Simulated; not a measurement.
# SiCl3 (built on the sites of a database entry of SnI3): a soft mode frozen in, part 2 of 3

Aim: this structure of SiCl3 (built on the sites of a database entry of SnI3) is to be tested for unstable modes, and one is followed downhill.

DFT PBE, scalar-relativistic, plane waves, norm-conserving pseudopotentials.

So far, highest frequency on the path or at a solved wavevector (cm⁻¹): step 2 (response at finite wavevector) 327. Also lowest frequency on the path (cm⁻¹): step 2 -258.

The structure was built from a prototype and need not be the compound's stable phase.

## (6) Relaxing from the distorted cell

Starting from the lowest point found, all atoms and the cell are let go, so that strain and other modes of the same symmetry can join in.

Contents of input.yaml:

```yaml
crystal:
  lattice:
    - [4.7349396865, 0.0, 0.0]
    - [0.0, 4.7349396865, 0.0]
    - [0.0, 0.0, 4.7349396865]
  atoms:
    - { symbol: Si, position: [0.0, -0.0477881842, -0.0477881842] }
    - { symbol: Cl, position: [0.5, 0.0084192346, 0.0084192346] }
    - { symbol: Cl, position: [0.0, 0.0084192346, 0.521021366] }
    - { symbol: Cl, position: [0.0, 0.521021366, 0.0084192346] }
kpoints:
  mp_grid: { grid: [10, 10, 10] }
hamiltonian:
  xc: pbe
  pseudopotentials: { kind: nc }
scf:
  occupations: { method: methfessel_paxton, width: 0.2 }
output:
  forces: true
  stress: true
  eigenvalues: true
relax:
  adjacent_minimum: "off"
  f_tol: 0.002
  max_steps: 120
  cell: { stress_tol: 0.03 }
```

On the command line:

```console
dft run input.yaml --threads 4 --pin off --max-ram 14336MiB --backend cpu --events-out ev --progress --plain --runs-dir out
```

Numbers of over 12 decimals in the logs are rounded to 6 here.

Output:

```text
[...]
Crystal: 4 atoms, lattice volume = 106.156 Å³
Basis set: ecut = 789.130201 eV, 5377 PW (Γ), exchange–correlation on 90×90×90 points (8 copies of the dense FFT grid, shifted against one another)
Bands: 17, of which v1, the nominal top of the filled ones, is band 13 counted from 1 (12 counted from 0)
Symmetry: 4 space group operations
[...]
k-points: 186 of 1000 (time reversal used)
[...]
SCF iter   1: F=—  HF=-1456.616273 eV  |F-HF|=—  |Δ(HF+E_count)|=         —  Δρ=2.48e-2  dr2=6.07e-1  ethr=3.10e-3  ⟨swp⟩=8.2  Hψ=23313  notcnv=0
[...]
SCF iter   9: F=-1456.459534 eV  HF=-1456.459534 eV  |F-HF|=1.10e-9  |Δ(HF+E_count)|=   4.40e-8  S|Δr|=    0.00e0  Δρ=2.14e-6  dr2=1.06e-8  ethr=4.00e-10  ⟨swp⟩=9.7  Hψ=17940  notcnv=0
SCF 1 converged in 9 iterations: F = -1456.459534 eV  dr2 = 1.06e-8
relax step   1: F+E_penalty+E_count = -1456.45953385 eV  Δ(F+E_penalty+E_count) = +0.000e0 eV  max|allowed force component| = 5.274e-1 eV/Å  Δτ_max = 0.0000 Å  P = +3.631 GPa  Ω = 106.156 Å³  (9 SCF iters, dr2 threshold 1.00e-7 eV, accepted)
Crystal: 4 atoms, lattice volume = 112.667 Å³
Basis set: ecut = 789.130201 eV, 5663 PW (Γ), exchange–correlation on 90×90×90 points (8 copies of the dense FFT grid, shifted against one another)
[...]
iter 1 solved again at ethr=9.42e-5 eV; its pass at ethr=3.10e-3 eV (dr2=2.36e-2 eV) is discarded
[...]
SCF iter   6: F=-1456.733026 eV  HF=-1456.733026 eV  |F-HF|=1.19e-7  |Δ(HF+E_count)|=   3.29e-7  S|Δr|=    0.00e0  Δρ=1.45e-5  dr2=2.94e-7  ethr=1.60e-9  ⟨swp⟩=9.9  Hψ=20440  notcnv=0
SCF 2 converged in 6 iterations: F = -1456.733026 eV  dr2 = 2.94e-7
relax step   2: F+E_penalty+E_count = -1456.73302621 eV  Δ(F+E_penalty+E_count) = -2.735e-1 eV  max|allowed force component| = 4.081e-1 eV/Å  Δτ_max = 0.0858 Å  P = +0.667 GPa  Ω = 112.667 Å³  energy of the carried Pulay correction = -8.357e-4 eV  (6 SCF iters, dr2 threshold 4.00e-7 eV, accepted)
Crystal: 4 atoms, lattice volume = 118.962 Å³
Basis set: ecut = 789.130201 eV, 5985 PW (Γ), exchange–correlation on 90×90×90 points (8 copies of the dense FFT grid, shifted against one another)
[...]
SCF iter   6: F=-1456.922946 eV  HF=-1456.922947 eV  |F-HF|=2.19e-7  |Δ(HF+E_count)|=   1.25e-6  S|Δr|=    0.00e0  Δρ=1.49e-5  dr2=3.25e-7  ethr=1.60e-9  ⟨swp⟩=10.0  Hψ=20837  notcnv=0
SCF 3 converged in 6 iterations: F = -1456.922946 eV  dr2 = 3.25e-7
relax step   3: F+E_penalty+E_count = -1456.92294635 eV  Δ(F+E_penalty+E_count) = -1.899e-1 eV  max|allowed force component| = 3.394e-1 eV/Å  Δτ_max = 0.0580 Å  P = +0.216 GPa  Ω = 118.962 Å³  energy of the carried Pulay correction = -1.598e-3 eV  (6 SCF iters, dr2 threshold 4.00e-7 eV, accepted)
[... from here on, the SCF cycles and remarks between the steps are left out ...]
relax step   4: F+E_penalty+E_count = -1457.06835032 eV  Δ(F+E_penalty+E_count) = -1.454e-1 eV  max|allowed force component| = 2.189e-1 eV/Å  Δτ_max = 0.0670 Å  P = +0.817 GPa  Ω = 124.156 Å³  energy of the carried Pulay correction = -2.196e-3 eV  (6 SCF iters, dr2 threshold 4.00e-7 eV, accepted)
relax step   5: F+E_penalty+E_count = -1457.16783947 eV  Δ(F+E_penalty+E_count) = -9.949e-2 eV  max|allowed force component| = 1.105e-1 eV/Å  Δτ_max = 0.0808 Å  P = +0.869 GPa  Ω = 130.479 Å³  energy of the carried Pulay correction = -2.888e-3 eV  (6 SCF iters, dr2 threshold 4.00e-7 eV, accepted)
relax step   6: F+E_penalty+E_count = -1457.19730241 eV  Δ(F+E_penalty+E_count) = -2.946e-2 eV  max|allowed force component| = 1.993e-1 eV/Å  Δτ_max = 0.0706 Å  P = +0.873 GPa  Ω = 138.799 Å³  energy of the carried Pulay correction = -3.746e-3 eV  (6 SCF iters, dr2 threshold 4.00e-7 eV, accepted)
relax step   7: F+E_penalty+E_count = -1457.21119361 eV  Δ(F+E_penalty+E_count) = -1.389e-2 eV  max|allowed force component| = 1.756e-2 eV/Å  Δτ_max = 0.0321 Å  P = -0.048 GPa  Ω = 146.435 Å³  energy of the carried Pulay correction = -4.485e-3 eV  (5 SCF iters, dr2 threshold 4.00e-7 eV, accepted)
relax step   8: F+E_penalty+E_count = -1457.21147569 eV  Δ(F+E_penalty+E_count) = -2.821e-4 eV  max|allowed force component| = 2.802e-3 eV/Å  Δτ_max = 0.0085 Å  P = -0.004 GPa  Ω = 146.095 Å³  energy of the carried Pulay correction = -4.453e-3 eV  (5 SCF iters, dr2 threshold 1.93e-8 eV, accepted)
relax step   9: F+E_penalty+E_count = -1457.21147933 eV  Δ(F+E_penalty+E_count) = -3.642e-6 eV  max|allowed force component| = 1.396e-2 eV/Å  Δτ_max = 0.0037 Å  P = +0.002 GPa  Ω = 146.156 Å³  energy of the carried Pulay correction = -4.459e-3 eV  (6 SCF iters, dr2 threshold 4.91e-10 eV, accepted)
relax step  10: F+E_penalty+E_count = -1457.21150337 eV  Δ(F+E_penalty+E_count) = -2.404e-5 eV  max|allowed force component| = 1.609e-3 eV/Å  Δτ_max = 0.0012 Å  P = +0.003 GPa  Ω = 146.101 Å³  energy of the carried Pulay correction = -4.453e-3 eV  (4 SCF iters, dr2 threshold 1.22e-8 eV, accepted)
relax step  11: F+E_penalty+E_count = -1457.26414707 eV  Δ(F+E_penalty+E_count) = -5.264e-2 eV  max|allowed force component| = 1.443e-3 eV/Å  Δτ_max = 0.0000 Å  P = +0.313 GPa  Ω = 146.101 Å³  stress off target by 4.68e-1 GPa  SCF on the basis re-selected at this cell (its energy is not comparable with the rows above)  (8 SCF iters)
relax step  12: F+E_penalty+E_count = -1457.28073628 eV  Δ(F+E_penalty+E_count) = -1.659e-2 eV  max|allowed force component| = 2.913e-2 eV/Å  Δτ_max = 0.0354 Å  P = +0.222 GPa  Ω = 153.937 Å³  energy of the carried Pulay correction = -9.088e-4 eV  (6 SCF iters, dr2 threshold 4.00e-7 eV, accepted)
relax step  13: F+E_penalty+E_count = -1457.28898402 eV  Δ(F+E_penalty+E_count) = -8.248e-3 eV  max|allowed force component| = 1.125e-1 eV/Å  Δτ_max = 0.0372 Å  P = -0.093 GPa  Ω = 164.491 Å³  energy of the carried Pulay correction = -2.813e-3 eV  (6 SCF iters, dr2 threshold 2.85e-7 eV, accepted)
relax step  14: F+E_penalty+E_count = -1457.29064296 eV  Δ(F+E_penalty+E_count) = -1.659e-3 eV  max|allowed force component| = 1.009e-2 eV/Å  Δτ_max = 0.0241 Å  P = +0.040 GPa  Ω = 169.392 Å³  energy of the carried Pulay correction = -3.814e-3 eV  (6 SCF iters, dr2 threshold 4.00e-7 eV, accepted)
relax step  15: F+E_penalty+E_count = -1457.29042753 eV  Δ(F+E_penalty+E_count) = +2.154e-4 eV  max|allowed force component| = 1.204e-2 eV/Å  Δτ_max = 0.0099 Å  P = +0.020 GPa  Ω = 171.957 Å³  energy of the carried Pulay correction = -4.320e-3 eV  (7 SCF iters, dr2 threshold 7.42e-9 eV, accepted)
[...]
relax step  30: F+E_penalty+E_count = -1457.29781985 eV  Δ(F+E_penalty+E_count) = -2.517e-5 eV  max|allowed force component| = 3.695e-3 eV/Å  Δτ_max = 0.0077 Å  P = +0.008 GPa  Ω = 174.765 Å³  energy of the carried Pulay correction = -1.809e-4 eV  (5 SCF iters, dr2 threshold 1.04e-7 eV, accepted)
relax step  31: F+E_penalty+E_count = -1457.29793526 eV  Δ(F+E_penalty+E_count) = -1.154e-4 eV  max|allowed force component| = 8.922e-3 eV/Å  Δτ_max = 0.0143 Å  P = +0.014 GPa  Ω = 174.189 Å³  energy of the carried Pulay correction = -1.291e-4 eV  (7 SCF iters, dr2 threshold 8.53e-10 eV, accepted)
relax step  32: F+E_penalty+E_count = -1457.29813391 eV  Δ(F+E_penalty+E_count) = -1.987e-4 eV  max|allowed force component| = 6.736e-2 eV/Å  Δτ_max = 0.0547 Å  P = +0.086 GPa  Ω = 170.791 Å³  energy of the carried Pulay correction = +1.487e-4 eV  (7 SCF iters, dr2 threshold 4.98e-9 eV, rejected (line search))
relax step  33: F+E_penalty+E_count = -1457.29808720 eV  Δ(F+E_penalty+E_count) = -1.519e-4 eV  max|allowed force component| = 3.964e-3 eV/Å  Δτ_max = 0.0182 Å  P = -0.002 GPa  Ω = 173.369 Å³  energy of the carried Pulay correction = -5.780e-5 eV  (9 SCF iters, accepted)
relax step  34: F+E_penalty+E_count = -1457.29832652 eV  Δ(F+E_penalty+E_count) = -2.393e-4 eV  max|allowed force component| = 1.561e-2 eV/Å  Δτ_max = 0.0288 Å  P = +0.016 GPa  Ω = 171.576 Å³  energy of the carried Pulay correction = +8.841e-5 eV  (8 SCF iters, dr2 threshold 9.82e-10 eV, accepted)
relax step  35: F+E_penalty+E_count = -1457.29846669 eV  Δ(F+E_penalty+E_count) = -1.402e-4 eV  max|allowed force component| = 3.307e-2 eV/Å  Δτ_max = 0.0274 Å  P = +0.046 GPa  Ω = 169.541 Å³  energy of the carried Pulay correction = +2.402e-4 eV  (6 SCF iters, dr2 threshold 1.52e-8 eV, rejected (line search))
relax step  36: F+E_penalty+E_count = -1457.29846092 eV  Δ(F+E_penalty+E_count) = -1.344e-4 eV  max|allowed force component| = 8.993e-3 eV/Å  Δτ_max = 0.0144 Å  P = +0.013 GPa  Ω = 170.382 Å³  energy of the carried Pulay correction = +1.790e-4 eV  (8 SCF iters, accepted)
relax step  37: F+E_penalty+E_count = -1457.29853613 eV  Δ(F+E_penalty+E_count) = -7.521e-5 eV  max|allowed force component| = 5.101e-3 eV/Å  Δτ_max = 0.0121 Å  P = +0.009 GPa  Ω = 169.515 Å³  energy of the carried Pulay correction = +2.418e-4 eV  (6 SCF iters, dr2 threshold 5.05e-9 eV, accepted)
relax step  38: F+E_penalty+E_count = -1457.29852771 eV  Δ(F+E_penalty+E_count) = +8.421e-6 eV  max|allowed force component| = 5.881e-4 eV/Å  Δτ_max = 0.0012 Å  P = +0.001 GPa  Ω = 169.677 Å³  energy of the carried Pulay correction = +2.303e-4 eV  (5 SCF iters, dr2 threshold 1.63e-9 eV, accepted)
relax step  39: F+E_penalty+E_count = -1457.30052583 eV  Δ(F+E_penalty+E_count) = -1.998e-3 eV  max|allowed force component| = 5.469e-4 eV/Å  Δτ_max = 0.0000 Å  P = +0.015 GPa  Ω = 169.677 Å³  stress off target by 4.43e-2 GPa  SCF on the basis re-selected at this cell (its energy is not comparable with the rows above)  (6 SCF iters)
relax step  40: F+E_penalty+E_count = -1457.30121995 eV  Δ(F+E_penalty+E_count) = -6.941e-4 eV  max|allowed force component| = 2.525e-2 eV/Å  Δτ_max = 0.0528 Å  P = +0.062 GPa  Ω = 166.328 Å³  energy of the carried Pulay correction = +2.809e-4 eV  (8 SCF iters, dr2 threshold 4.91e-9 eV, accepted)
relax step  41: F+E_penalty+E_count = -1457.30137149 eV  Δ(F+E_penalty+E_count) = -1.515e-4 eV  max|allowed force component| = 1.646e-2 eV/Å  Δτ_max = 0.0101 Å  P = -0.014 GPa  Ω = 168.102 Å³  energy of the carried Pulay correction = +1.330e-4 eV  (5 SCF iters, dr2 threshold 3.99e-8 eV, accepted)
relax step  42: F+E_penalty+E_count = -1457.30147943 eV  Δ(F+E_penalty+E_count) = -1.079e-4 eV  max|allowed force component| = 5.716e-3 eV/Å  Δτ_max = 0.0054 Å  P = -0.001 GPa  Ω = 169.373 Å³  energy of the carried Pulay correction = +2.842e-5 eV  (6 SCF iters, dr2 threshold 1.69e-8 eV, accepted)
relax step  43: F+E_penalty+E_count = -1457.30161432 eV  Δ(F+E_penalty+E_count) = -1.349e-4 eV  max|allowed force component| = 2.135e-3 eV/Å  Δτ_max = 0.0147 Å  P = +0.003 GPa  Ω = 171.568 Å³  energy of the carried Pulay correction = -1.490e-4 eV  (7 SCF iters, dr2 threshold 2.04e-9 eV, accepted)
relax step  44: F+E_penalty+E_count = -1457.30161481 eV  Δ(F+E_penalty+E_count) = -4.925e-7 eV  max|allowed force component| = 7.786e-4 eV/Å  Δτ_max = 0.0031 Å  P = +0.001 GPa  Ω = 171.660 Å³  energy of the carried Pulay correction = -1.561e-4 eV  (6 SCF iters, dr2 threshold 2.85e-10 eV, accepted)
[...]
SCF iter   1: F=—  HF=-1457.302120 eV  |F-HF|=—  |Δ(HF+E_count)|=         —  Δρ=4.74e-5  dr2=1.96e-7  ethr=1.09e-6  ⟨swp⟩=4.2  Hψ=37456  notcnv=0
eigensolver tolerance schedule: the retry pair's looser diagonalisation over-reported the residual by 1386.27 of it (diagonalisation noise at 0.94 of the residual, at the tolerance the schedule requests for it); recorded, not acted on — ethr = c·dr2/N_el stays at c = 1.0e-1
[...]
SCF iter   2: F=—  HF=-1457.302084 eV  |F-HF|=—  |Δ(HF+E_count)|=   3.58e-5  S|Δr|=    0.00e0  Δρ=2.45e-5  dr2=5.31e-8  ethr=7.83e-10  ⟨swp⟩=4.0  Hψ=7914  notcnv=0
[...]
SCF iter   6: F=-1457.302085 eV  HF=-1457.302085 eV  |F-HF|=2.27e-13  |Δ(HF+E_count)|=  4.09e-12  S|Δr|=    0.00e0  Δρ=7.09e-8  dr2=4.55e-12  ethr=1.00e-12  ⟨swp⟩=8.3  Hψ=18430  notcnv=0
SCF 45 converged in 6 iterations: F = -1457.302085 eV  dr2 = 4.55e-12
relax step  45: F+E_penalty+E_count = -1457.30208507 eV  Δ(F+E_penalty+E_count) = -4.703e-4 eV  max|allowed force component| = 7.567e-4 eV/Å  Δτ_max = 0.0000 Å  P = +0.004 GPa  Ω = 171.660 Å³  stress off target by 1.30e-2 GPa  SCF on the basis re-selected at this cell (its energy is not comparable with the rows above)  (6 SCF iters)
[...]
SCF converged after 6 iterations
[...]
Free energy (F): -1457.302085 eV
[...]
Internal energy: -1457.303320 eV  (E = F + TS)
E sigma→0 (E₀):  -1457.302394 eV
Entropy (-TS):   0.001235 eV (0.309 meV/atom)
Fermi energy:    0.017243 eV
Step filling:    the computed levels leave a gap of 0.6929 eV = 3.5 smearing widths at the electron count; against every level under it full and every level over it empty, smearing changes F+E_penalty+E_count by +0.139 meV and its σ→0 estimate by -0.170 meV
[...]
--- Forces (eV/Å), atoms counted from 1 ---
  atom   1  Si    -0.00000000     0.00065990     0.00065990
  atom   2  Cl    -0.00000000     0.00001595     0.00001595
  atom   3  Cl     0.00000000     0.00008070    -0.00075678
  atom   4  Cl     0.00000000    -0.00075678     0.00008070
  max |Σ_I F_I| component: 2.18e-7 eV/Å
--- Stress (GPa, compression-positive) ---
        0.000156       0.000000       0.000000
        0.000000       0.005892       0.007066
        0.000000       0.007066       0.005892
  P = ⅓ Tr σ = 0.0040 GPa (0.040 kbar)
--- Band table (eV; the first three rows and the last of 186) ---
  k-point 0: bands = [... 9 lower, -3.2988, -3.1300, -2.8726, -1.5810, 3.6765, 4.0139, 4.1844, 5.2708]
  k-point 1: bands = [... 9 lower, -3.2991, -3.1327, -2.8858, -1.5582, 3.7320, 4.0281, 4.2195, 5.2318]
  k-point 2: bands = [... 9 lower, -3.3000, -3.1396, -2.9207, -1.4996, 3.8863, 4.0656, 4.3165, 5.1294]
  k-point 185: bands = [... 9 lower, -3.1382, -3.0004, -2.9190, 2.0569, 3.2039, 3.3670, 3.4216, 5.5594]
--- Relaxed structure (41 steps of the walk, 39 accepted, 4 SCFs on fresh bases) ---
  F+E_penalty+E_count = -1457.30208507 eV   max|allowed force component| = 7.567e-4 eV/Å   (the final SCF, on the basis selected at the relaxed cell)
  cell:  # Å, volume = 171.6600 Å³
    - [4.293869, 0, 0]
    - [0, 6.415455, 1.086337]
    - [0, 1.086337, 6.415455]
  atoms:
    - { symbol: Si, position: [0, -0.090930, -0.090930] }
    - { symbol: Cl, position: [0.500000, -0.00662051, -0.00662051] }
    - { symbol: Cl, position: [0, 0.014980, 0.572642] }
    - { symbol: Cl, position: [0, 0.572642, 0.014980] }
```

Wall time 24 min (4 threads of Arm Neoverse V1, shared host); peak memory 1.3 GiB.

Step by step (22 of 45):

```
step  energy less that of the first step (eV)  largest force component (eV/Å)  pressure (GPa)  volume (Å³)
   1                                   0.0000                          0.5274            3.63       106.16
   3                                  -0.4634                          0.3394            0.22       118.96
   5                                  -0.7083                          0.1105            0.87       130.48
   7                                  -0.7517                          0.0176           -0.05       146.44
   9                                  -0.7519                          0.0140            0.00       146.16
 11*                                  -0.8046                          0.0014            0.31       146.10
  14                                  -0.8311                          0.0101            0.04       169.39
  16                                  -0.8308                          0.0085           -0.01       172.31
 18*                                  -0.8371                          0.0008            0.02       172.54
  20                                  -0.8373                          0.0065            0.01       179.70
  22                                  -0.8372                          0.0006            0.00       180.63
  24                                  -0.8372                          0.0052           -0.01       181.34
  26                                  -0.8373                          0.0031           -0.02       181.60
  28                                  -0.8378                          0.0124            0.01       178.39
  30                                  -0.8383                          0.0037            0.01       174.77
  32                                  -0.8386                          0.0674            0.09       170.79
  35                                  -0.8389                          0.0331            0.05       169.54
  37                                  -0.8390                          0.0051            0.01       169.52
 39*                                  -0.8410                          0.0005            0.02       169.68
  41                                  -0.8418                          0.0165           -0.01       168.10
  43                                  -0.8421                          0.0021            0.00       171.57
 45*                                  -0.8426                          0.0008            0.00       171.66
```

Relaxation steps marked * repeat the geometry before them on a plane-wave basis chosen anew for their cell, so energy and pressure can jump there. Other such steps can lie between the rows shown. Relaxation steps 32, 35 were tried and not accepted.

The run keeps the 4 symmetry operations that it works with, so distortions that break them were not tested.

```csv
cell as run,before,after,change
a (Å),4.735,4.294,-9.3 %
b (Å),4.735,6.507,+37.4 %
c (Å),4.735,6.507,+37.4 %
α (°),90.00,70.78,-21.4 %
volume (Å³/atom),26.54,42.92,+61.7 %
```

The atoms that moved most (Å, as changes of fractional coordinates times the final cell):

| atom | dx | dy | dz | length |
| --- | --- | --- | --- | --- |
| Si1 | 0.000 | -0.324 | -0.324 | 0.458 |
| Cl3 | 0.000 | 0.098 | 0.338 | 0.352 |
| Cl4 | 0.000 | 0.338 | 0.098 | 0.352 |
| Cl2 | 0.000 | -0.113 | -0.113 | 0.160 |

This step gave:

```
pressure        : 0.003980 GPa
volume per atom : 42.92 Å³
```

The distorted start has space group Amm2; the relaxation ends in Amm2.

(Part 2 of 3 ends here.)

[Logs are printed without paths, hosts, clocks, repeated set-up lines and the standing remarks that a program may print on its own settings, such as how far it seeks lower states.]

[Hosts, paths, dates, database ids (printed as entryN), source tags and the programs' standing remarks are cut or masked in the printed files.]
